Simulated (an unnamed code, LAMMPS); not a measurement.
# Amorphous cis-polybutadiene (as short chains C26H42) at 500 K (204 atoms) in motion, part 3 of 3

Wanted: a short trajectory of amorphous cis-polybutadiene (as short chains C26H42) at 500 K (204 atoms) with its pair distributions.

unnamed code; Kohn-Sham DFT, PBE+D3(BJ), PAW (set soft_2), plane waves.

The cell: 78 C and 126 H. The network of contacts between molecules at the start is that of the classical potential that made the cell. The density was typed from a rule of thumb and may lie off the real one at this temperature. Sampling is at Γ alone, for a cell whose shortest periodic width is 13 Å.

So far. Step 4 (Dynamics at 500 K): Over the second half of 90 fs the temperature averages 492 K with swings of 27 K r.m.s. From first frame to last H has the largest mean square displacement, 0.42 Å² at the end; the farthest move is 1.32 Å. The run spans 0.09 ps, too short for its means to be equilibrium values.

## Step 6: Single point at the last frame

The last frame is solved again with fuller output, to read the electronic structure of a thermally displaced geometry.

Contents of input.yaml:

```yaml
crystal:
  lattice:
    - [12.96832, 0.0, 0.0]
    - [0.0, 12.96832, 0.0]
    - [0.0, 0.0, 12.96832]
  atoms:
    - { symbol: C, position: [0.89567, 0.42827, 0.978] }
    - { symbol: C, position: [0.99405, 0.37811, 0.03233] }
    - { symbol: C, position: [0.97115, 0.30049, 0.12054] }
    - { symbol: C, position: [0.95467, 0.33322, 0.21531] }
    - { symbol: C, position: [0.97617, 0.43583, 0.25835] }
    - { symbol: C, position: [0.88301, 0.49538, 0.3052] }
    - { symbol: C, position: [0.80639, 0.53176, 0.23129] }
    - { symbol: C, position: [0.70994, 0.5067, 0.21696] }
    - { symbol: C, position: [0.6418, 0.42017, 0.25087] }
    - { symbol: C, position: [0.53744, 0.44672, 0.29496] }
    - { symbol: C, position: [0.44945, 0.36067, 0.293] }
    - { symbol: C, position: [0.34637, 0.36015, 0.26984] }
    - { symbol: C, position: [0.29128, 0.44066, 0.20025] }
    - { symbol: C, position: [0.27221, 0.38289, 0.09112] }
    - { symbol: C, position: [0.35545, 0.41053, 0.01156] }
    - { symbol: C, position: [0.38964, 0.3537, 0.93256] }
    - { symbol: C, position: [0.38368, 0.24006, 0.90658] }
    - { symbol: C, position: [0.46758, 0.18254, 0.96473] }
    - { symbol: C, position: [0.57641, 0.22538, 0.95963] }
    - { symbol: C, position: [0.66184, 0.19298, 0.01076] }
    - { symbol: C, position: [0.65522, 0.11247, 0.09366] }
    - { symbol: C, position: [0.75978, 0.11541, 0.1497] }
    - { symbol: C, position: [0.74733, 0.13648, 0.25953] }
    - { symbol: C, position: [0.80017, 0.09597, 0.33328] }
    - { symbol: C, position: [0.89166, 0.02071, 0.31194] }
    - { symbol: C, position: [0.86296, 0.91114, 0.32109] }
    - { symbol: H, position: [0.8642, 0.37453, 0.92252] }
    - { symbol: H, position: [0.83929, 0.44634, 0.03338] }
    - { symbol: H, position: [0.91251, 0.49432, 0.92806] }
    - { symbol: H, position: [0.03741, 0.44512, 0.06249] }
    - { symbol: H, position: [0.04362, 0.34315, 0.97889] }
    - { symbol: H, position: [0.94359, 0.22884, 0.09857] }
    [... 166 atom lines left out ...]
    - { symbol: H, position: [0.8033, 0.86817, 0.84298] }
    - { symbol: H, position: [0.94546, 0.86698, 0.02411] }
    - { symbol: H, position: [0.81683, 0.84442, 0.03294] }
    - { symbol: H, position: [0.93589, 0.67065, 0.02393] }
    - { symbol: H, position: [0.83896, 0.66755, 0.93173] }
    - { symbol: H, position: [0.9654, 0.71138, 0.90049] }
kpoints:
  mp_grid: { grid: [1, 1, 1] }
hamiltonian:
  xc: pbe
  dispersion: d3bj
scf:
  occupations: { method: fixed }
output:
  forces: true
  stress: true
  populations: true
  dos:
    method: { smearing: { sigma: 0.08 } }
    de: 0.1
    projected: { site_lists: { C: [C], H: [H] } }
  eigenvalues: true
  write_density: true
  write_potential: true
  volumetric_format: npy
```

Started as:

```bash
$ dft run input.yaml --threads 4 --pin off --max-ram 8192MiB --backend cpu --events-out ev --progress --plain --runs-dir out
```

Numbers of over 12 decimals in the logs are rounded to 6 here.

Log:

```text
[...]
Crystal: 204 atoms, lattice volume = 2180.977 Å³
Basis set: ecut = 420 eV, 42691 PW (Γ), exchange–correlation on 180×180×180 points (8 copies of the dense FFT grid, shifted against one another)
Bands: 423, of which v1, the nominal top of the filled ones, is band 219 counted from 1 (218 counted from 0)
Symmetry: 1 space group operations
[...]
k-points: 1
[...]
SCF iter   1: F=—  HF=-21586.181069 eV  |F-HF|=—  |Δ(HF+E_count)|=         —  Δρ=4.45e-3  dr2=5.23e-1  ethr=1.77e-3  ⟨swp⟩=5.0  Hψ=1446  notcnv=0  defer=200
[...]
SCF iter  10: F=-21586.177508 eV  HF=-21586.177508 eV  |F-HF|=3.42e-8  |Δ(HF+E_count)|=   1.29e-7  Δρ=1.10e-6  dr2=3.88e-8  ethr=2.28e-11  ⟨swp⟩=22.0  Hψ=4142  notcnv=0
SCF 1 converged in 10 iterations: F = -21586.177508 eV  dr2 = 3.88e-8
[...]
WARN: The input density's exchange-correlation potential varies sharply where the density is thin. Do not read a vacuum level from v_tot or v_xc, or from such a field of the output density. On a cell that repeats whose density bears no net charge and no dipole along the vacuum's axis use v_es (v_loc + v_h of the components); [...]
SCF converged after 10 iterations
Free energy (F): -21586.177508 eV
[...]
Internal energy: -21586.177508 eV  (E = F + TS)
E sigma→0 (E₀):  -21586.177508 eV
Fermi energy:    -1.207688 eV
[...]
--- Forces (eV/Å), atoms counted from 1 ---
  atom   1  C      1.85149660    -1.34561953    -0.75266846
  atom   2  C     -1.32406823     1.14056787     1.28021208
  atom   3  C     -0.23346475     3.14307391    -1.71362118
  atom   4  C      0.71783045     0.87895756     0.48171519
  atom   5  C      0.63630280     1.66245729     0.52902827
  atom   6  C      0.84899941    -1.58935084     0.30648788
  atom   7  C      1.56598136     1.70736818     0.06956684
  atom   8  C     -1.08186070    -1.44377867     0.87586976
  atom   9  C      1.42136502    -2.65728801    -0.10798499
  atom  10  C     -2.76510786     1.64514748    -1.35084743
  atom  11  C      0.65036201     1.26830376     0.26972994
  atom  12  C      2.91738332     3.89692373    -1.36983111
  atom  13  C      2.81854129    -1.81634541    -1.33388012
  atom  14  C      0.41252955     4.43737351    -0.65305143
[...]
atom 203  H      0.49173565     0.90441688     0.08072456
  atom 204  H      0.52901159     0.08096170    -0.66277459
  max |Σ_I F_I| component: 8.28e-5 eV/Å
--- Stress (GPa, compression-positive) ---
       -0.025265      -0.438444      -0.649074
       -0.438444       1.191280      -0.214124
       -0.649074      -0.214124       0.585545
  P = ⅓ Tr σ = 0.5839 GPa (5.839 kbar)
--- Band table (eV) ---
[...]
--- Löwdin populations: 204 sites ---
  site symbol       q [e]
     0      C      4.4736
     1      C      4.2803
     2      C      4.1480
[...]
203      H      0.8072
  spilling = 0.012355 (of n_electrons = 438.000000)
```

Run time: 42 s. Hardware: 4 threads of Arm Neoverse V2, shared host; peak memory 2.7 GiB; 2.7 min of CPU time.

The program notes that the exchange-correlation potential is rough where the density is thin.

Read from the output:

| Quantity | Value |
| --- | --- |
| free energy | -21586.1775 eV |
| free energy per atom | -105.8146 eV/atom |
| SCF cycles | 10 |
| pressure | 0.5839 GPa |
| r.m.s. force component | 1.044 eV/Å |
| longest force | 5.057 eV/Å |
| Fermi energy | -1.208 eV |
| gap (highest filled to lowest empty level) | 4.124 eV |
| spilling of the projection | 0.01235 |

Neighbours are counted within 1.34 Å (H-C), 1.85 Å (C-C), the cutoffs taken from the dynamics.

Length of the force by element and coordination:

```tsv
element	coordination	atoms	mean length of the force (eV/Å)	spread	least	most
C	all	78	2.18	0.917	0.704	5.06
C	3	36	1.97	0.950	0.704	5.06
C	4	42	2.37	0.845	1.16	4.50
H	all	126	1.17	0.675	0.216	3.75
```

Löwdin charges by element and coordination (they lack the spilled electrons, 0.027 e an atom on average):

```tsv
element	coordination	atoms	mean charge (e)	spread	least	most
C	all	78	-0.224	0.0947	-0.474	-0.105
C	3	36	-0.136	0.0128	-0.159	-0.105
C	4	42	-0.299	0.0643	-0.474	-0.217
H	all	126	0.181	0.0171	0.133	0.225
```

States in the cell by windows of 1 eV, zero at the Fermi level; the larger projections on atomic orbitals stand beside the total:

```tsv
from (eV)	to (eV)	total	C p	H s	C s
-16	-15	5.0	0.4	1.0	3.6
-15	-14	26.1	2.6	4.8	18.4
-14	-13	17.6	3.0	3.2	11.1
-13	-12	16.2	3.7	2.9	9.3
-12	-11	13.2	3.9	2.4	6.8
-11	-10	17.0	5.3	4.0	7.6
-10	-9	25.0	8.9	6.7	8.9
-9	-8	1.8	0.9	0.5	0.4
-8	-7	31.9	15.9	8.8	6.6
-7	-6	29.2	20.4	6.8	1.3
-6	-5	35.8	27.0	7.6	0.6
-5	-4	50.7	37.5	11.7	0.9
-4	-3	52.9	38.2	13.5	0.7
-3	-2	58.7	38.8	19.0	0.6
-2	-1	21.0	13.5	7.2	0.2
-1	0	32.9	29.4	3.0	0.4
0	1	3.1	2.7	0.3	0.0
1	4	0.0	0.0	0.0	0.0
4	5	34.8	23.0	5.4	2.1
```

The curve was stored every 0.100 eV, coarse against its broadening of 0.08 eV, so these counts are rough.

With fixed occupations the program's Fermi level is the highest filled level; weight inside the gap is the broadening of levels at its edges.

The levels nearest the highest filled one (over half full), pooled over k-points and spins:

```tsv
level less the highest filled one (eV)	occupation
-0.172	2
-0.156	2
-0.108	2
-0.0372	2
-0.0091	2
0	2
4.12	0
4.24	0
4.31	0
4.33	0
4.39	0
4.45	0
```

Electrostatic potential energy in the bc plane at fractional x = 0.207, with atoms of H and C within 0.2 Å of it. With pseudopotentials it is smooth inside the atoms' cores, unlike the true potential.

Ten even steps from '0' (-44 eV) to '9' (5 eV), each cell a mean:
```
10179999999999999999997453237999999997
20289999999999999999998678889999999997
88899999999999999999998789999999999999
99999999999999997477677689999999999999
99999999999999998651017899999999999999
99999999998899999972138999999999999999
99999999982599999985579999999999999999
99999999974689999863379999999986579999
99999999841279985115799999999960017878
79999998743589882004999999999972126212
79999997304899997558999999999998886101
89999998646899999999999999999999998657
89999999605999999999999999999999885016
57999999878999999999999999999997455346
88999999999999999999999999999996337898
99999999999999999999999999999975578999
99999999999999999999999999999840068999
99999999999999999679999999999974454689
99999999999999998359999999999998600179
99999999999999999999999999999999853589
89999999999999999999999999889999988778
47999999999999876899999997259999998764
02899999999999952799999986358999999830
24899999999999988999999860006999999962
```
Columns run along b (13.0 Å; values clipped at the 3rd and 97th percentile), rows up along c (13.0 Å). Atoms in or near the plane, at fractional coordinates: H at (0.46, 0.23), H at (0.42, 0.06), C at (0.46, 0.60), C at (0.52, 0.79), C at (0.69, 0.00), H at (0.24, 0.47), H at (0.27, 0.71), H at (0.69, 0.09), C at (0.84, 0.62), C at (0.95, 0.56), C at (0.99, 0.04), C at (0.02, 0.95).

Valence density in the bc plane at fractional x = 0.207, with atoms of H and C within 0.2 Å of it. It is the smooth field of the valence electrons, not physical close to the nuclei.

Ten even steps from '0' (0.0 e/Å³) to '9' (2.1 e/Å³), each cell a mean:
```
88620000000000000000012578652100000014
57731000000000000000012332111000000012
22210000000000000000012221000000000001
00000000000000001443444321000000000000
00000000000000001467874211100000000000
00000000001000000136852000000000000000
00000000025310000135631000000000000000
00000000137520001246521000000123421000
10000000257531124687310000000147864221
31000001488421236885200000000125777776
30000002576210013442000000000001224786
10000001474100000110000000000000013664
21000001373000000000000000000000125664
42000000011000000000000000000012467655
11000000000000000000000000000014654211
00000000000000000000000000000135641000
00000000000000000000000000000146741000
00000000000000001320000000000124675321
00000000000000002541000000000001477631
00000000000000001110000000000000246531
10000000000000111000000000100000013332
42100000000001244100000002531000001246
85200000000001256200000024852000000258
97310000000000011000001258873100000137
```
Columns run along b (13.0 Å), rows up along c (13.0 Å). Atoms in or near the plane, at fractional coordinates: H at (0.46, 0.23), H at (0.42, 0.06), C at (0.46, 0.60), C at (0.52, 0.79), C at (0.69, 0.00), H at (0.24, 0.47), H at (0.27, 0.71), H at (0.69, 0.09), C at (0.84, 0.62), C at (0.95, 0.56), C at (0.99, 0.04), C at (0.02, 0.95).

Mean Löwdin charges: C -0.22, H +0.18 e (they miss 1.2 % of the electrons, so they add up to more than the cell's charge). The largest share in the top eV of filled states is C p (90 % of the projected weight), and in the lowest eV of empty states C p (75 % of the projected weight).

A closer look about C12, which bears the longest force: 9 atoms, nearest first, numbered in the order of the input, with positions taken from that point.

```tsv
atom	x	y	z	distance (Å)	bonds	Löwdin charge (e)	Fx	Fy	Fz (eV/Å)
C12	0.00	0.00	0.00	0.00	3	-0.15	2.92	3.90	-1.37
H45	-0.61	-0.78	0.29	1.03	1	0.21	-1.17	-2.24	0.37
C11	1.34	0.01	0.30	1.37	3	-0.15	0.65	1.27	0.27
C13	-0.71	1.04	-0.90	1.55	4	-0.30	2.82	-1.82	-1.33
H44	1.81	-0.91	0.59	2.10	1	0.19	-0.03	-1.14	0.85
H46	-1.63	1.25	-0.53	2.12	1	0.22	-3.40	0.62	1.46
H47	-0.24	2.04	-1.03	2.30	1	0.18	0.33	-0.61	-0.04
H48	-1.00	-0.72	-2.14	2.47	1	0.21	-0.47	-2.49	0.21
C14	-0.96	0.29	-2.32	2.53	4	-0.27	0.41	4.44	-0.65
```

The column of bonds counts only the pairs H-C within 1.34 Å, C-C within 1.85 Å; other neighbours, such as metal atoms beside each other in a compound, aren't counted, and periodic images can show an atom twice.

## Step 7: Summary of results

| Property | Result |
| --- | --- |
| mean temperature, second half | 492.2 K |
| temperature swing, second half | 27.15 K |
| free energy per atom | -105.8146 eV/atom |
| pressure | 0.5839 GPa |
| r.m.s. force component | 1.044 eV/Å |
| gap (highest filled to lowest empty level) | 4.124 eV |
| wall time of the 3 DFT runs | 34 min |

Over the second half of 90 fs the temperature averages 492 K with swings of 27 K r.m.s. The run spans 0.09 ps, too short for its means to be equilibrium values. Counting bonds as in the table, 54 % of C atoms have 4 and all H atoms have 1 bonded neighbour. The highest filled and lowest empty levels differ by 4.12 eV (at Γ alone); a semilocal functional tends to put such gaps too low. In a disordered cell it changes from sample to sample, and tail or defect levels can set it.

**Limits.** The network of contacts between molecules at the start is that of the classical potential that made the cell; DFT moved the atoms only locally, and no bond changed. The pressure of a single frame lacks the kinetic term, about 0.64 GPa here.

[Logs are printed without paths, hosts, clocks, repeated set-up lines and the standing remarks that a program may print on its own settings, such as how far it seeks lower states.]

[Hosts, paths, dates, database ids (printed as entryN), source tags and the programs' standing remarks are cut or masked in the printed files.]
